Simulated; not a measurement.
# From HSE06 to G0W0: Ti2CO2/Ti2CO2 (MXene bilayer)

Aim: the quasiparticle gap of Ti2CO2/Ti2CO2 (MXene bilayer), starting from HSE06.

Method: HSE06, then G0W0 on it, plane waves, PAW, in the unnamed code.

### Step 1. Starting point

The cell holds 10 atoms: 2 C, 4 Ti and 4 O. Cell: a = 2.985 Å, b = 2.985 Å, c = 45.500 Å, α = 90.0°, β = 90.0°, γ = 120.0°. Regions: layer 1 (Ti2CO2), 5 atoms (1 C, 2 Ti and 2 O); layer 2 (Ti2CO2), 5 atoms (1 C, 2 Ti and 2 O). Vacuum lies along c.

Coordinates:

```cif
data_structure
_symmetry_space_group_name_H-M 'P 1'
_symmetry_Int_Tables_number 1
_cell_length_a 2.9853
_cell_length_b 2.9853
_cell_length_c 45.5000
_cell_angle_alpha 90.000
_cell_angle_beta 90.000
_cell_angle_gamma 120.000
_cell_volume 351.17
loop_
_atom_site_label
_atom_site_type_symbol
_atom_site_fract_x
_atom_site_fract_y
_atom_site_fract_z
_atom_site_occupancy
C1 C 0.00000 0.00000 0.42597 1
Ti2 Ti 0.33333 0.66667 0.45438 1
Ti3 Ti 0.66667 0.33333 0.39759 1
O4 O 0.66667 0.33333 0.47407 1
O5 O 0.33333 0.66667 0.37763 1
C6 C 0.66667 0.33333 0.57402 1
Ti7 Ti 0.33333 0.66667 0.60240 1
Ti8 Ti 0.00000 0.00000 0.54566 1
O9 O 0.00000 0.00000 0.62237 1
O10 O 0.33333 0.66667 0.52583 1
```

The structure was relaxed with PBEsol-D3(BJ). The runs that relaxed it are not among those shown. The Coulomb interaction is cut off across the vacuum.

### Step 2. HSE06 levels on the mesh and at the corners of the zone

HSE06 mixes in a quarter of exact exchange at short range. Exchange couples all pairs of k points, which makes a full band path dear, so levels are read on the mesh and at chosen points.

This step: DFT, HSE06, plane waves, PAW; PAW set soft_1.

The input, input.yaml:

```yaml
crystal:
  lattice:
    - [2.9853103339, 0.0, 0.0]
    - [-1.4926551669, 2.5853545873, 0.0]
    - [0.0, 0.0, 45.5]
  atoms:
    - { symbol: C, position: [0.0, 0.0, 0.425971892] }
    - { symbol: Ti, position: [0.3333333333, 0.6666666667, 0.4543806362] }
    - { symbol: Ti, position: [0.6666666667, 0.3333333333, 0.3975927658] }
    - { symbol: O, position: [0.6666666667, 0.3333333333, 0.4740695029] }
    - { symbol: O, position: [0.3333333333, 0.6666666667, 0.3776272809] }
    - { symbol: C, position: [0.6666666667, 0.3333333333, 0.5740211048] }
    - { symbol: Ti, position: [0.3333333333, 0.6666666667, 0.6024019226] }
    - { symbol: Ti, position: [0.0, 0.0, 0.5456576763] }
    - { symbol: O, position: [0.0, 0.0, 0.6223727191] }
    - { symbol: O, position: [0.3333333333, 0.6666666667, 0.5258329942] }
  periodic: [true, true, false]
kpoints:
  mp_grid: { grid: [6, 6, 1] }
  band_path:
    path: [[0.0, 0.0, 0.0], [0.5, 0.0, 0.0], [0.3333333333, 0.3333333333, 0.0]]
    npoints: 1
hamiltonian:
  xc: hse06
  pseudopotentials: { kind: paw, paw: { folder: soft_1 } }
scf:
  occupations: { method: fixed }
  n_extra_bands: 7
output:
  eigenvalues: true
```

On the command line:

```bash
$ dft run input.yaml --threads 4 --pin off --max-ram 17510MiB --backend cpu --events-out ev --progress --plain --runs-dir out
```

Numbers of over 12 decimals in the logs are rounded to 6 here.

The log of the run:

```text
scf.n_extra_bands = 7 over 40 filled bands (N_el = 80.0): the run solves 47 bands
Engine: dft, aarch64-unknown-linux-gnu
Pseudopotentials: kind: paw
Pseudopotential: C, paw, valence charge 4, recommended cutoff 420 eV (normal), soft_1/C.paw
Pseudopotential: Ti, paw, valence charge 12, recommended cutoff 420 eV (normal), soft_1/Ti.paw
Pseudopotential: O, paw, valence charge 6, recommended cutoff 420 eV (normal), soft_1/O.paw
Functional definition: HSE06
  parameter a = 0.25
  parameter omega = 0.11/bohr
  exchange = pbe_x - a*pbe_x_sr(omega) + a*exact_x_sr(omega)
  correlation = pbe_c
davidson cushion auto → on  (no smearing: the cushion is to keep the highest requested band from converging to the state above it; pin scf.eigensolver.cushion to override)
Crystal: 10 atoms, lattice volume = 351.173 Å³
Basis set: ecut = 420 eV, 6669 PW (Γ)
Bands: 47, of which v1, the nominal top of the filled ones, is band 40 counted from 1 (39 counted from 0)
Symmetry: 6 space group operations
Space group: P3m1 (ITA 156), of the structure as read, at distance tolerance 7.1e-5 Å
k-points: 7 of 36 (time reversal used)
Non-local potential: C, projectors of the file, l = 0: 2, l = 1: 2, l = 2: 1
Non-local potential: Ti, projectors of the file, l = 0: 3, l = 1: 2, l = 2: 3, l = 3: 1
Non-local potential: O, projectors of the file, l = 0: 2, l = 1: 2, l = 2: 1
PAW form: soft (Blöchl's): semilocal exchange-correlation on the pseudo side does not see the compensation charge
PAW frozen core: C, regenerated for the run's functional, and the local potential with it (the file was generated under x = pbe(κ = 0.804, μ = 0.219515), c = pbe(β = 0.066725))
PAW frozen core: Ti, regenerated for the run's functional, and the local potential with it (the file was generated under x = pbe(κ = 0.804, μ = 0.219515), c = pbe(β = 0.066725))
PAW frozen core: O, regenerated for the run's functional, and the local potential with it (the file was generated under x = pbe(κ = 0.804, μ = 0.219515), c = pbe(β = 0.066725))
PAW one-centre angular grid: C, 110 points (default); XC on 64 Gauss nodes
PAW one-centre angular grid: Ti, 590 points (default); XC on 64 Gauss nodes
PAW one-centre angular grid: O, 110 points (default); XC on 96 Gauss nodes
Initial density: superposition of atomic densities (neutral atoms: chi_scale 0, normalization atom)
Initial wavefunctions: pseudopotential atomic-orbital guess
Functional: x = pbe(κ = 0.804, μ = 0.219515), c = pbe(β = 0.066725), warm-up for x = pbe(κ = 0.804, μ = 0.219515) + 0.25 (exact − pbe) at short range (hse, ω = 0.207870 Å⁻¹), c = pbe(β = 0.066725); HSE06 as pw.x's `hse` composes it (authors' and Libxc's form: `xc: wpbeh`)
iter 1 solved again at ethr=7.74e-2 eV; its pass at ethr=1.00e-1 eV (dr2=6.19e1 eV) is discarded
SCF iter   1: F=—  HF=-12794.839292 eV  |F-HF|=—  |Δ(HF+E_count)|=         —  Δρ=1.22e-1  dr2=6.15e1  ethr=7.74e-2  ⟨swp⟩=2.0  Hψ=1740  notcnv=0
preconditioner: auto → none  [insulator: Δε(μ)=2.811 eV  Ē_g=11.015 eV  n_scr=30 (ndim 8)  ℏωp=13.7 eV  f_vac=0.684]
SCF iter   2: F=—  HF=-12801.305715 eV  |F-HF|=—  |Δ(HF+E_count)|=    6.47e0  Δρ=2.08e-1  dr2=1.70e2  ethr=7.69e-2  ⟨swp⟩=4.6  Hψ=1075  notcnv=0  recentre
SCF iter   3: F=—  HF=-12782.765812 eV  |F-HF|=—  |Δ(HF+E_count)|=    1.85e1  Δρ=5.10e-2  dr2=1.16e1  ethr=7.69e-2  ⟨swp⟩=4.1  Hψ=954  notcnv=0
SCF iter   4: F=—  HF=-12780.915367 eV  |F-HF|=—  |Δ(HF+E_count)|=    1.85e0  Δρ=2.48e-2  dr2=2.86e0  ethr=1.45e-2  ⟨swp⟩=3.9  Hψ=770  notcnv=0
SCF iter   5: F=—  HF=-12780.960154 eV  |F-HF|=—  |Δ(HF+E_count)|=   4.48e-2  Δρ=1.59e-2  dr2=7.60e0  ethr=3.58e-3  ⟨swp⟩=4.0  Hψ=856  notcnv=0  recentre
SCF iter   6: F=—  HF=-12780.787202 eV  |F-HF|=—  |Δ(HF+E_count)|=   1.73e-1  Δρ=1.39e-2  dr2=3.43e0  ethr=3.58e-3  ⟨swp⟩=3.7  Hψ=778  notcnv=0
iter 7 solved again at ethr=2.30e-4 eV; its pass at ethr=3.58e-3 eV (dr2=1.84e-1 eV) is discarded
SCF iter   7: F=—  HF=-12780.625618 eV  |F-HF|=—  |Δ(HF+E_count)|=   1.62e-1  Δρ=9.26e-3  dr2=2.02e-1  ethr=2.30e-4  ⟨swp⟩=3.6  Hψ=1490  notcnv=0
SCF iter   8: F=—  HF=-12780.622738 eV  |F-HF|=—  |Δ(HF+E_count)|=   2.88e-3  Δρ=3.62e-3  dr2=2.20e-1  ethr=2.30e-4  ⟨swp⟩=4.0  Hψ=868  notcnv=0
[...]
SCF 1 stopped early in 19 iterations: F = -12780.604036 eV  dr2 = 5.96e-7
  greatest PAW one-centre occupation: 0.999 electrons in one spin orbital (limit 2), on the Ti atom at site 2 (counted from 0), in its partial waves of l = 0
Initial density: handed on by an earlier stage of this run
Initial wavefunctions: those handed on with the density
Functional: x = pbe(κ = 0.804, μ = 0.219515) + 0.25 (exact − pbe) at short range (hse, ω = 0.207870 Å⁻¹), c = pbe(β = 0.066725); HSE06 as pw.x's `hse` composes it (authors' and Libxc's form: `xc: wpbeh`)
Exchange kernel: α = 0.2500, screened, ω = 0.2079 Å⁻¹, Wigner–Seitz truncation, v(0) = 1042.4854 eV·Å³, q-mesh 6×6×1, nearest image of the exchange supercell L = 17.91 Å, pair-density grid 15×15×216, without the augmentation charges, whose exchange is taken in its separable form by FFT convolution over the k-point mesh (sized by the pseudopotential files, 18×18×320 at the most), smooth part of the exact exchange by density-matrix convolution
Frozen-core exchange: fock
[...]
preconditioner: auto → none  [insulator: Δε(μ)=1.071 eV  Ē_g=11.117 eV  n_scr=30 (ndim 8)  ℏωp=13.7 eV  f_vac=0.696]
[...]
SCF iter   9: F=—  HF=-12778.346257 eV  |F-HF|=—  |Δ(HF+E_count)|=   1.05e-5  Δρ=1.26e-4  dr2=4.28e-4  ethr=7.45e-9  ⟨swp⟩=5.6  Hψ=1209  notcnv=0
SCF iter  10: F=-12778.346142 eV  HF=-12778.346222 eV  |F-HF|=8.02e-5  |Δ(HF+E_count)|=   3.58e-5  Δρ=6.33e-5  dr2=9.60e-5  ethr=7.45e-9  ⟨swp⟩=4.7  Hψ=954  notcnv=0
SCF 2 stopped early in 10 iterations: F = -12778.346142 eV  dr2 = 9.60e-5
  greatest PAW one-centre occupation: 0.999 electrons in one spin orbital (limit 2), on the Ti atom at site 7 (counted from 0), in its partial waves of l = 0
hybrid outer 1: dexx = +1.173e-1 eV, tail = 5.04e-4 eV
Exchange kernel: α = 0.2500, screened, ω = 0.2079 Å⁻¹, Wigner–Seitz truncation, v(0) = 1042.4854 eV·Å³, q-mesh 6×6×1, nearest image of the exchange supercell L = 17.91 Å, pair-density grid 15×15×216, without the augmentation charges, whose exchange is taken in its separable form by FFT convolution over the k-point mesh (sized by the pseudopotential files, 18×18×320 at the most), smooth part of the exact exchange by density-matrix convolution
Frozen-core exchange: fock
SCF iter   1: F=—  HF=-12778.345373 eV  |F-HF|=—  |Δ(HF+E_count)|=         —  Δρ=1.66e-4  dr2=1.40e-4  ethr=3.15e-6  ⟨swp⟩=4.7  Hψ=783  notcnv=0
preconditioner: auto → none  [insulator: Δε(μ)=0.823 eV  Ē_g=10.572 eV  n_scr=30 (ndim 8)  ℏωp=13.7 eV  f_vac=0.697]
iter 2 solved again at ethr=3.52e-9 eV; its pass at ethr=1.66e-7 eV (dr2=2.82e-6 eV) is discarded
SCF iter   2: F=—  HF=-12778.345348 eV  |F-HF|=—  |Δ(HF+E_count)|=   2.54e-5  Δρ=3.07e-5  dr2=1.25e-5  ethr=3.52e-9  ⟨swp⟩=3.4  Hψ=1808  notcnv=0
SCF iter   3: F=—  HF=-12778.345428 eV  |F-HF|=—  |Δ(HF+E_count)|=   8.02e-5  Δρ=4.02e-5  dr2=7.86e-6  ethr=3.52e-9  ⟨swp⟩=6.4  Hψ=1183  notcnv=0
SCF iter   4: F=—  HF=-12778.345426 eV  |F-HF|=—  |Δ(HF+E_count)|=   1.32e-6  Δρ=9.15e-6  dr2=3.29e-6  ethr=3.52e-9  ⟨swp⟩=4.0  Hψ=900  notcnv=0
SCF iter   5: F=—  HF=-12778.345439 eV  |F-HF|=—  |Δ(HF+E_count)|=   1.29e-5  Δρ=1.40e-5  dr2=8.02e-7  ethr=1.92e-10  ⟨swp⟩=7.1  Hψ=1265  notcnv=0
SCF iter   6: F=—  HF=-12778.345442 eV  |F-HF|=—  |Δ(HF+E_count)|=   2.39e-6  Δρ=8.14e-6  dr2=2.64e-7  ethr=1.92e-10  ⟨swp⟩=6.6  Hψ=1137  notcnv=0  defer=4
SCF iter   7: F=-12778.345442 eV  HF=-12778.345442 eV  |F-HF|=1.94e-8  |Δ(HF+E_count)|=   1.93e-7  Δρ=2.67e-6  dr2=2.61e-8  ethr=1.92e-10  ⟨swp⟩=6.3  Hψ=1101  notcnv=0
SCF 3 converged in 7 iterations: F = -12778.345442 eV  dr2 = 2.61e-8
hybrid outer 2: dexx = +1.642e-4 eV, tail = 5.81e-7 eV, Δε = 9.79e-3 eV (about 2.56e-4 eV left of the loop's levels)
NSCF: frozen V_eff on 3 k-points
hybrid SCF converged: 2 outer / 17 inner (+19 warm-up), last move |dexx| = 1.64e-4 eV, tail = 5.81e-7 eV
Stability not checked: this state was not tested for a lower state beside it, because the functional holds exact exchange (a hybrid, or Hartree-Fock), whose exchange loop this test does not read (fock_operator; see scf.lower_state_search)
Free energy (F): -12778.345449 eV
Frozen-core exchange: fock
Harris-Foulkes:  -12778.345449 eV  (|F-HF|=1.94e-8)
Internal energy: -12778.345449 eV  (E = F + TS)
E sigma→0 (E₀):  -12778.345449 eV
Fermi energy:    -6.237154 eV
--- Per-component energies (eV) ---
  E_band       = -2279.501192
  E_kinetic    = 1974.717162
  E_local      = -535166.911386  (includes V_loc(G=0)·N_el)
  E_nonlocal   = 473.335628
  E_hartree    = 266272.550197
  E_xc         = -686.056281
  E_vxc        = -856.138760  (∫ρ·V_xc dr)
  E_exx        = -254.497160  (= α·E_x^exact, valence–valence)
  E_paw        = -4919.424342  (= ΣΔE_a)
  E_vpaw       = -740.604333  (= ΣTr[D̂ρ^β])
  E_aug_tail   = 0.002856  (compensation charges beyond the density's cutoff)
  E_ewald      = 259528.766705
  E_core_change = -0.828828  (= ΣΔE_core)
  E_smearing   = -0.000000  (= −TS)
  E_closure    = -0.000000  (closes the sum)
  Σ components = -12778.345449   (vs F -12778.345449, Δ=-3.64e-12)
--- Band table (eV; the first three rows and the last of 7) ---
  k-point 0: bands = [... 36 lower, -6.4468, -6.4468, -6.2372, -6.2372, -4.9199, -4.9199, -4.7239, -4.7239, ... 3 higher]
  k-point 1: bands = [... 36 lower, -7.7134, -7.5638, -7.4901, -7.3587, -4.8934, -4.6922, -4.0478, -3.8497, ... 3 higher]
  k-point 2: bands = [... 36 lower, -8.6390, -8.4375, -8.2488, -8.0468, -5.2307, -5.0178, -3.6129, -3.5605, ... 3 higher]
  k-point 6: bands = [... 36 lower, -9.9233, -9.9131, -9.7134, -9.6866, -4.2413, -4.0534, -3.7119, -3.6893, ... 3 higher]
  the weakly bound empty levels are not read free of the cell's end (exact_exchange)
```

It took 3 min on 4 threads of Arm Neoverse V1, shared host; peak memory 5 GiB; 11 min of CPU time.

The column dr2 measures how far the density is from self-consistency, as an energy; F and HF (Harris–Foulkes) agree once it is small.

Numbers from this step:

| Item | Value |
| --- | --- |
| gap | 0.8189 eV |
| valence top at | Γ |
| conduction bottom at | M |
| least direct gap | 1.317 eV |
| cell height | 45.5 Å |
| thickness between outer atoms | 11.14 Å |
| ionisation potential (top face) | 6.137 eV |
| electron affinity (top face) | 5.318 eV |
| exact-exchange fraction | 0.25 |

The gap is indirect, with the least direct gap 0.50 eV higher.

(Part 1 of 2 ends here.)

[Paths, hosts, dates, memory and timing lines, banners, echoed tables and standing remarks are left out of the program output.]

[Logs are printed without paths, hosts, clocks, repeated set-up lines and the standing remarks that a program may print on its own settings, such as how far it seeks lower states.]

[Runs of the session that timed out or met a known fault of the program may be left out.]

[Cells called generated may have been cut or substituted from an entry of the Crystallography Open Database or the Materials Project.]

[Hosts, paths, dates, database ids (printed as entryN), source tags and the programs' standing remarks are cut or masked in the printed files.]
